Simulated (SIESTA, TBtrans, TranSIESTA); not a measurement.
# Transport through BN in line between two Al chains (relaxed at zero bias, lead layers held)

How does BN in line between two Al chains (relaxed at zero bias, lead layers held) carry current as the voltage rises? The current runs along the third cell vector; the first and last atoms are layers of the leads.

Calculated with SIESTA 5.4.2, TranSIESTA 5.4.2 and TBtrans 5.4.2; PBEsol, numerical atomic orbitals (DZP), PseudoDojo norm-conserving files converted to PSML; Green functions with half-infinite leads, in the first sound run; inputs show where later runs differ.

This is a report of a sequence of runs, with most program output left out.

### 1. The structure

The cell holds 14 atoms: 12 Al, 1 B and 1 N. Cell: a = 9.000 Å, b = 9.000 Å, c = 31.348 Å, α = 90.0°, β = 90.0°, γ = 90.0°. Regions: left electrode layer, 4 atoms (4 Al); scattering region, 6 atoms (4 Al, 1 B and 1 N); right electrode layer, 4 atoms (4 Al). Vacuum lies along a and b. The structure's axis is c.

### 2. Relaxation with the leads held

The cell was put together by a script, and a conductance hangs on how the channel binds, so the channel relaxes first, in a cell of fixed length. The input lists the atoms that are held; the electrode layers are among them, since they must match the electrode run.

RELAX.fdf reads:

```
SystemLabel RELAX
NumberOfAtoms 14
NumberOfSpecies 3
%block ChemicalSpeciesLabel
  1 13 Al
  2 5 B
  3 7 N
%endblock ChemicalSpeciesLabel
LatticeConstant 1.0 Ang
%block LatticeVectors
  9.000000 0.000000 0.000000
  0.000000 9.000000 0.000000
  0.000000 0.000000 31.347600
%endblock LatticeVectors
AtomicCoordinatesFormat Ang
%block AtomicCoordinatesAndAtomicSpecies
  4.500000 4.500000 1.200000 1
  4.500000 4.500000 3.600000 1
  4.500000 4.500000 6.000000 1
  4.500000 4.500000 8.400000 1
  4.500000 4.500000 10.800000 1
  4.500000 4.500000 13.200000 1
  4.500000 4.500000 15.136300 2
  4.500000 4.500000 16.416300 3
  4.500000 4.500000 18.147600 1
  4.500000 4.500000 20.547600 1
  4.500000 4.500000 22.947600 1
  4.500000 4.500000 25.347600 1
  4.500000 4.500000 27.747600 1
  4.500000 4.500000 30.147600 1
%endblock AtomicCoordinatesAndAtomicSpecies
XC.Functional GGA
XC.Authors PBEsol
PAO.BasisSize DZP
PAO.EnergyShift 0.01 Ry
PAO.SplitNorm 0.15
Mesh.Cutoff 300 Ry
ElectronicTemperature 800 K
Spin non-polarized
MaxSCFIterations 100
SCF.MustConverge false
SCF.DM.Tolerance 0.0002
SCF.H.Tolerance 0.002 eV
SCF.Mixer.Method Pulay
SCF.Mixer.Weight 0.1
SCF.Mixer.History 10
WriteMullikenPop 1
%block kgrid.MonkhorstPack
  1 0 0 0.0
  0 1 0 0.0
  0 0 3 0.0
%endblock kgrid.MonkhorstPack
MD.TypeOfRun Broyden
MD.Steps 40
MD.MaxForceTol 0.05 eV/Ang
MD.MaxDispl 0.15 Ang
Geometry.Must.Converge false
WriteForces true
WriteMDXmol true
%block Geometry.Constraints
  atom [1 -- 4]
  atom [11 -- 14]
%endblock Geometry.Constraints
```

On the command line:

```console
$ OMP_NUM_THREADS=1 mpirun -n 4 siesta RELAX.fdf > relax.out
```

Run time: 95 s. Hardware: 4 MPI ranks of Arm Neoverse V2, shared host; peak memory 1.4 GiB.

Step by step:

```
step  energy less that of the first step (eV)
   1                                   0.0000
   2                                  -0.0531
   3                                  -0.0633
   4                                  -0.0814
   5                                  -0.0897
```

The atoms that moved most (Å):

```
atom     dx     dy      dz  length
 Al6  0.000  0.000  -0.073   0.073
 Al9  0.000  0.000   0.047   0.047
Al10  0.000  0.000   0.038   0.038
  N8  0.000  0.000   0.032   0.032
 Al5  0.000  0.000  -0.032   0.032
  B7  0.000  0.000   0.013   0.013
```

Final coordinates:

```xyz
14
Lattice="9.0000 0.0000 0.0000 0.0000 9.0000 0.0000 0.0000 0.0000 31.3476" Properties=species:S:1:pos:R:3
Al    4.5000    4.5000    1.2000
Al    4.5000    4.5000    3.6000
Al    4.5000    4.5000    6.0000
Al    4.5000    4.5000    8.4000
Al    4.5000    4.5000   10.7682
Al    4.5000    4.5000   13.1273
B     4.5000    4.5000   15.1496
N     4.5000    4.5000   16.4485
Al    4.5000    4.5000   18.1950
Al    4.5000    4.5000   20.5854
Al    4.5000    4.5000   22.9476
Al    4.5000    4.5000   25.3476
Al    4.5000    4.5000   27.7476
Al    4.5000    4.5000   30.1476
```

Numbers from this step:

| Property | Result |
| --- | --- |
| free energy | -1089.2375 eV |
| Fermi energy | -3.902 eV |
| orbitals | 182 |
| largest force component on a free atom | 0.03588 eV/Å |
| geometry steps | 6 |

The path lists 5 of the run's 6 geometries; the energy of the last one is missing from the table. From the first geometry to the last the energy changes by -0.0935 eV.

### 3. The electrode

This step: PBEsol, numerical atomic orbitals (DZP), PseudoDojo norm-conserving files converted to PSML; periodic bulk run (SIESTA 5.4.2).

System of this step: principal layer of the lead. The cell holds 4 atoms: 4 Al. Cell: a = 9.000 Å, b = 9.000 Å, c = 9.600 Å, α = 90.0°, β = 90.0°, γ = 90.0°. Vacuum lies along a and b. The structure's axis is c.

First the electrode alone: a periodic run of one principal layer, saved for the self-energies. Its Fermi level is the reference for all that follows.

ELEC.fdf reads:

```
SystemLabel ELEC
NumberOfAtoms 4
NumberOfSpecies 3
%block ChemicalSpeciesLabel
  1 13 Al
  2 5 B
  3 7 N
%endblock ChemicalSpeciesLabel
LatticeConstant 1.0 Ang
%block LatticeVectors
  9.000000 0.000000 0.000000
  0.000000 9.000000 0.000000
  0.000000 0.000000 9.600000
%endblock LatticeVectors
AtomicCoordinatesFormat Ang
%block AtomicCoordinatesAndAtomicSpecies
  4.500000 4.500000 1.200000 1
  4.500000 4.500000 3.600000 1
  4.500000 4.500000 6.000000 1
  4.500000 4.500000 8.400000 1
%endblock AtomicCoordinatesAndAtomicSpecies
XC.Functional GGA
XC.Authors PBEsol
PAO.BasisSize DZP
PAO.EnergyShift 0.01 Ry
PAO.SplitNorm 0.15
Mesh.Cutoff 300 Ry
ElectronicTemperature 300 K
Spin non-polarized
MaxSCFIterations 200
SCF.MustConverge true
SCF.DM.Tolerance 0.0001
SCF.H.Tolerance 0.001 eV
SCF.Mixer.Method Pulay
SCF.Mixer.Weight 0.1
SCF.Mixer.History 10
WriteMullikenPop 1
%block kgrid.MonkhorstPack
  1 0 0 0.0
  0 1 0 0.0
  0 0 32 0.0
%endblock kgrid.MonkhorstPack
Diag.ParallelOverK true
TS.HS.Save true
TS.DE.Save true
```

On the command line:

```console
$ OMP_NUM_THREADS=1 mpirun -n 4 siesta ELEC.fdf > main.lead.out
```

Elapsed: 4.2 s, on 4 MPI ranks; peak memory 0.85 GiB.

This step gave:

* free energy: -242.9848 eV
* Fermi energy: -3.928 eV
* orbitals: 52
* largest coupling past the next principal layer: 0 eV

SIESTA lists orbital radii in bohr. The longest on the lead's atoms, 7.92 bohr, is 4.19 Å, so two such orbitals overlap up to 8.38 Å; the nearest atoms of layers two apart are 12.00 Å apart. The projectors of the pseudopotentials let the Hamiltonian reach a little farther than the overlap.

A principal layer may touch only the next one. The stored Hamiltonian has no element past the next layer.

### 4. The junction at zero bias

This step: PBEsol, numerical atomic orbitals (DZP), PseudoDojo norm-conserving files converted to PSML; open system by non-equilibrium Green functions (TranSIESTA 5.4.2).

System of this step: BN in line between two Al chains as built, then relaxed. The cell holds 14 atoms: 12 Al, 1 B and 1 N. Its edges and angles: a = 9.000 Å, b = 9.000 Å, c = 31.348 Å, α = 90.0°, β = 90.0°, γ = 90.0°. Regions: left electrode layer, 4 atoms (4 Al); scattering region, 6 atoms (4 Al, 1 B and 1 N); right electrode layer, 4 atoms (4 Al). Vacuum lies along a and b. The structure's axis is c.

The scattering region is made self-consistent with the leads attached; the density comes from a contour in the complex plane, and the charge is free to flow in or out.

DEV.fdf reads:

```
SystemLabel DEV
NumberOfAtoms 14
NumberOfSpecies 3
%block ChemicalSpeciesLabel
  1 13 Al
  2 5 B
  3 7 N
%endblock ChemicalSpeciesLabel
LatticeConstant 1.0 Ang
%block LatticeVectors
  9.000000 0.000000 0.000000
  0.000000 9.000000 0.000000
  0.000000 0.000000 31.347600
%endblock LatticeVectors
AtomicCoordinatesFormat Ang
%block AtomicCoordinatesAndAtomicSpecies
  4.500000 4.500000 1.200000 1
  4.500000 4.500000 3.600000 1
  4.500000 4.500000 6.000000 1
  4.500000 4.500000 8.400000 1
  4.500000 4.500000 10.768242 1
  4.500000 4.500000 13.127304 1
  4.500000 4.500000 15.149644 2
  4.500000 4.500000 16.448469 3
  4.500000 4.500000 18.195044 1
  4.500000 4.500000 20.585397 1
  4.500000 4.500000 22.947600 1
  4.500000 4.500000 25.347600 1
  4.500000 4.500000 27.747600 1
  4.500000 4.500000 30.147600 1
%endblock AtomicCoordinatesAndAtomicSpecies
XC.Functional GGA
XC.Authors PBEsol
PAO.BasisSize DZP
PAO.EnergyShift 0.01 Ry
PAO.SplitNorm 0.15
Mesh.Cutoff 300 Ry
ElectronicTemperature 300 K
Spin non-polarized
MaxSCFIterations 200
SCF.MustConverge true
SCF.DM.Tolerance 0.002
SCF.H.Tolerance 0.03 eV
TS.SCF.DM.Tolerance 0.0001
TS.SCF.H.Tolerance 2.205e-04 Ry
SCF.Mixer.Method Pulay
SCF.Mixer.Weight 0.1
SCF.Mixer.History 10
WriteMullikenPop 1
%block kgrid.MonkhorstPack
  1 0 0 0.0
  0 1 0 0.0
  0 0 5 0.0
%endblock kgrid.MonkhorstPack
%block TS.Elecs
  Left
  Right
%endblock TS.Elecs
%block TS.Elec.Left
  HS ELEC.TSHS
  DM-init bulk
  chemical-potential Left
  semi-inf-direction -A3
  electrode-position 1
  bulk true
  Eta 0.0001 eV
  Out-of-core true
  tbt.Out-of-core false
%endblock TS.Elec.Left
%block TS.Elec.Right
  HS ELEC.TSHS
  DM-init bulk
  chemical-potential Right
  semi-inf-direction +A3
  electrode-position end -1
  bulk true
  Eta 0.0001 eV
  Out-of-core true
  tbt.Out-of-core false
%endblock TS.Elec.Right
%block TS.ChemPots
  Left
  Right
%endblock TS.ChemPots
%block TS.ChemPot.Left
  mu V/2
  contour.eq
    begin
      C-Left
      T-Left
    end
%endblock TS.ChemPot.Left
%block TS.Contour.C-Left
  part circle
  from -40.0 eV + V/2 to -10 kT + V/2
  points 25
  method g-legendre
%endblock TS.Contour.C-Left
%block TS.Contour.T-Left
  part tail
  from prev to inf
  points 10
  method g-fermi
%endblock TS.Contour.T-Left
%block TS.ChemPot.Right
  mu -V/2
  contour.eq
    begin
      C-Right
      T-Right
    end
%endblock TS.ChemPot.Right
%block TS.Contour.C-Right
  part circle
  from -40.0 eV - V/2 to -10 kT - V/2
  points 25
  method g-legendre
%endblock TS.Contour.C-Right
%block TS.Contour.T-Right
  part tail
  from prev to inf
  points 10
  method g-fermi
%endblock TS.Contour.T-Right
TS.Elecs.Neglect.Principal true
TS.Contours.Eq.Pole 2.5 eV
%block TS.Contours.nEq
  neq
%endblock TS.Contours.nEq
%block TS.Contour.nEq.neq
  part line
  from -|V|/2 - 5 kT to |V|/2 + 5 kT
  delta 0.02 eV
  method mid-rule
%endblock TS.Contour.nEq.neq
SaveElectrostaticPotential true
DM.UseSaveDM true
SolutionMethod transiesta
TS.Voltage 0 eV
TS.SCF.dQ.Converge false
TS.Contours.nEq.Eta 0.005 eV
```

On the command line:

```console
$ OMP_NUM_THREADS=1 mpirun -n 4 siesta DEV.fdf > main.scf0.out
```

The job ended after 29 s (4 MPI ranks; peak memory 1.3 GiB).

Numbers from this step:

```
orbitals                         : 182
excess charge of the open region : 0.0107 e
```

The open region is not held to a fixed charge; it ends 0.011 electron over neutrality, which is small.

### 5. Transmission at zero bias

This step: PBEsol, numerical atomic orbitals (DZP), PseudoDojo norm-conserving files converted to PSML; open system by non-equilibrium Green functions (TBtrans 5.4.2).

T(E) comes from the Green function of the saved Hamiltonian with both leads attached, energy by energy.

TBT.fdf reads:

```
TS.Voltage 0 eV
%block TBT.k
  1 0 0 0.0
  0 1 0 0.0
  0 0 1 0.0
%endblock TBT.k
%block TBT.Contour.line
  from -2.0125 eV to 2.0125 eV
  delta 0.025 eV
  method mid-rule
%endblock TBT.Contour.line
TBT.T.Bulk true
TBT.DOS.Gf true
TBT.T.Eig 3
TBT.Elecs.Eta 0.0001 eV
TBT.DOS.A true
TBT.Current.Orb true
%include DEV.fdf
```

On the command line:

```console
$ OMP_NUM_THREADS=1 mpirun -n 4 tbtrans TBT.fdf > main.tbt0.out
```

The job ended after 1.2 s (4 MPI ranks; peak memory 0.19 GiB).

This step gave:

- transmission at the Fermi level: 1.119
- open channels of the lead: 1.998
- conductance: 1.118 G₀
- thermopower: 0.8713 μV/K

One spin; set to 0 where a lead has no channel. Transmission against energy, zero at the Fermi level:

energy (eV), transmission and a bar:
```
   -2.000       0.03 #
   -1.900       0.02 
   -1.800       0.02 
   -1.700       0.02 
   -1.600       0.01 
   -1.500       0.01 
   -1.400       0.01 
   -1.300       0.00 
   -1.200       0.00 
   -1.100       0.00 
   -1.000       0.00 
   -0.900       0.00 
   -0.800       0.00 
   -0.700       0.00 
   -0.600       0.00 
   -0.500       0.00 
   -0.400       0.00 
   -0.300       0.89 ##################
   -0.200       1.09 #######################
   -0.100       1.13 #######################
    0.000       1.12 #######################
    0.100       1.10 #######################
    0.200       1.08 ######################
    0.300       1.06 ######################
    0.400       1.04 ######################
    0.500       1.03 #####################
    0.600       1.03 #####################
    0.700       1.03 #####################
    0.800       1.04 ######################
    0.900       1.05 ######################
    1.000       1.23 #########################
    1.100       1.24 ##########################
    1.200       1.26 ##########################
    1.300       1.28 ###########################
    1.400       1.30 ###########################
    1.500       1.32 ############################
    1.600       1.35 ############################
    1.700       1.37 #############################
    1.800       1.40 #############################
    1.900       1.42 ##############################
    2.000       1.45 ##############################
```

Mulliken DOS an atom, one spin over height of the atomic layer and energy from the Fermi level.

log10 of the mean of each cell in states/eV. Values, 12 rows by 6 columns:
```
-0.4 -0.4 -0.6 -1.0 -0.3 -0.7
-0.4 -0.4 -0.7 -1.0 -0.3 -0.6
-0.5 -0.4 -0.7 -1.0 -0.2 -0.4
-0.8 -0.3 -0.8 -1.1 -0.3 -0.5
-0.7 -0.2 -0.8 -1.2 -0.3 -0.4
-0.3 -0.1 -0.8 -1.2 -0.3 -0.2
 0.1  0.1 -0.7 -1.2 -0.1  0.1
-0.7 -0.8 -1.5 -2.3 -0.9 -0.6
-4.0 -4.8 -5.5 -5.8 -4.9 -4.0
-1.9 -2.0 -2.5 -3.0 -2.3 -2.1
-1.1 -1.2 -1.7 -2.2 -1.4 -1.3
-1.0 -1.0 -1.5 -2.0 -1.3 -1.1
```
Columns: height of the atomic layer (Å) from 10.8 to 20.6 (not evenly spaced); rows upwards: energy from the Fermi level (eV) from -2 to 2.

One spin. Open channels of the lead against energy, zero at the Fermi level:

```
energy (eV)  open channels of the lead
     -2.000                      1.000
     -1.800                      1.000
     -1.600                      1.000
     -1.400                      1.000
     -1.200                     6.6e-7
     -1.000                     1.4e-8
     -0.800                     3.9e-9
     -0.600                     3.4e-9
     -0.400                     2.5e-6
     -0.200                       2.00
      0.000                       2.00
      0.200                       2.00
      0.400                       2.00
      0.600                       2.00
      0.800                       2.00
      1.000                       3.00
      1.200                       3.00
      1.400                       3.00
      1.600                       3.00
      1.800                       3.00
      2.000                       3.00
```

The density of states, device has structure finer than the step of the table below, so its rows give means over 0.1 eV, whole bins alone (the curve runs from -2 to 2 eV). Peaks (eV: height): -0.33: 5.78, 0.93: 3.11.

One spin; device region. Density of states, device against energy, zero at the Fermi level; means over each step:

```
energy (eV)  density of states, device (states/eV)
       -1.9                                  0.361
       -1.8                                  0.343
       -1.7                                  0.321
       -1.6                                  0.294
       -1.5                                  0.259
       -1.4                                  0.210
       -1.3                                  0.123
       -1.2                                0.00477
       -1.1                                 2.2e-4
       -1.0                                 2.1e-4
       -0.9                                 2.1e-4
       -0.8                                 2.2e-4
       -0.7                                 2.4e-4
       -0.6                                 3.0e-4
       -0.5                                 5.5e-4
       -0.4                                   1.34
       -0.3                                   5.56
       -0.2                                   4.75
       -0.1                                   4.00
        0.0                                   3.40
        0.1                                   2.93
        0.2                                   2.54
        0.3                                   2.24
        0.4                                   2.00
        0.5                                   1.80
        0.6                                   1.65
        0.7                                   1.53
        0.8                                   1.44
        0.9                                   1.98
        1.0                                   2.43
        1.1                                   2.16
        1.2                                   2.04
        1.3                                   1.97
        1.4                                   1.93
        1.5                                   1.90
        1.6                                   1.87
        1.7                                   1.85
        1.8                                   1.84
        1.9                                   1.82
```

The eigenchannel transmission by energy, zero at the Fermi level:

```
energy (eV)  channel 1  channel 2  channel 3
     -2.000     0.0255    3.0e-11    4.4e-14
     -1.800     0.0201    3.0e-11    4.4e-14
     -1.600     0.0141    3.0e-11    4.4e-14
     -1.400    0.00688    3.0e-11    4.3e-14
     -1.200     1.1e-9    2.9e-11    5.5e-14
     -1.000    1.1e-10    2.0e-11    3.3e-13
     -0.800    6.6e-11    1.2e-11    3.0e-12
     -0.600    6.8e-11    6.8e-11    5.8e-11
     -0.400     1.0e-7     1.0e-7    5.7e-11
     -0.200      0.544      0.544    6.0e-11
      0.000      0.560      0.560    6.7e-11
      0.200      0.538      0.538    8.6e-11
      0.400      0.521      0.521    1.4e-10
      0.600      0.515      0.515    4.3e-10
      0.800      0.520      0.520     6.2e-9
      1.000      0.533      0.533      0.160
      1.200      0.554      0.554      0.152
      1.400      0.579      0.579      0.143
      1.600      0.607      0.607      0.135
      1.800      0.636      0.636      0.128
      2.000      0.662      0.662      0.120
```

The conductance is 1.12 G0. The largest eigenchannels at the Fermi level pass 0.56 and 0.56. By hand: With G0 = 2e²/h = 77.48 µS, G = 1.12 × 77.48 µS = 86.6 µS, a resistance of 11.5 kΩ. Mott's formula S = −(π²k²T/3e) d ln T/dE has the factor 7.33 µV/K × eV at 300 K; T(−0.05 eV) = 1.126 and T(+0.05 eV) = 1.110 give a slope of -0.139 per eV and S ≈ 1.02 µV/K, against 0.871 from the full integral. The shot noise follows from the channels: F = ΣT(1 − T)/ΣT = 0.493 / 1.12 = 0.44.

### 6. The open system under bias, bias -0.3 V

This step: PBEsol, numerical atomic orbitals (DZP), PseudoDojo norm-conserving files converted to PSML; open system by non-equilibrium Green functions (TranSIESTA 5.4.2).

The lower lead's level is set to -0.15 eV and the upper one's to +0.15 eV. The run starts from the density of the voltage before, since a large jump in bias often fails to converge.

Changes to DEV.fdf since step 4:

```diff
@@ -39,3 +39,3 @@
 Spin non-polarized
-MaxSCFIterations 200
+MaxSCFIterations 120
 SCF.MustConverge true
@@ -44,6 +44,6 @@
 TS.SCF.DM.Tolerance 0.0001
-TS.SCF.H.Tolerance 2.205e-04 Ry
+TS.SCF.H.Tolerance 3.675e-04 Ry
 SCF.Mixer.Method Pulay
 SCF.Mixer.Weight 0.1
-SCF.Mixer.History 10
+SCF.Mixer.History 4
 WriteMullikenPop 1
@@ -138,3 +138,3 @@
 SolutionMethod transiesta
-TS.Voltage 0 eV
+TS.Voltage -0.3 eV
 TS.SCF.dQ.Converge false
```

On the command line:

```console
$ OMP_NUM_THREADS=1 mpirun -n 4 siesta DEV.fdf > main.scf-0.3.out
```

Elapsed: 21 s, on 4 MPI ranks; peak memory 1.3 GiB.

Numbers from this step:

```yaml
excess_charge_of_the_open_region: 0.00741 e
```

The potential energy less that at 0 V, bias -0.3 V oscillates, so the rows of the table below give means over windows of 2 Å about each position, cut where the curve ends. Its maxima inside the range that stand out by 2 % of the span (Å: eV): 5.8: -0.126, 10.9: -0.0960, 18.8: 0.116, 22.8: 0.142. Its minima: 8.7: -0.149, 12.9: -0.136, 20.6: 0.0798, 25.2: 0.120.

Electrostatic, mean over the points within 1.5 Å of the atoms' projections. Potential energy less that at 0 V, bias -0.3 V against z; means over each step:

```
z (Å)  potential energy less that at 0 V, bias -0.3 V (eV)
    0                                               -0.147
    2                                               -0.139
    4                                               -0.131
    6                                               -0.127
    8                                               -0.142
   10                                               -0.118
   12                                               -0.117
   14                                              -0.0957
   16                                              -0.0103
   18                                               0.0694
   20                                               0.0920
   22                                                0.120
   24                                                0.130
   26                                                0.122
   28                                                0.132
   30                                                0.143
```

The open region is not held to a fixed charge; it ends 0.0074 electron over neutrality, which is small. Over a third of the bias falls in the electrode layers or within 2 Å of them; a longer scattering region was not tried.

[end of part 1 of 2]

[Logs are printed without paths, hosts, clocks, repeated set-up lines and the standing remarks that a program may print on its own settings, such as how far it seeks lower states.]

[Hosts, paths, dates, database ids (printed as entryN), source tags and the programs' standing remarks are cut or masked in the printed files.]
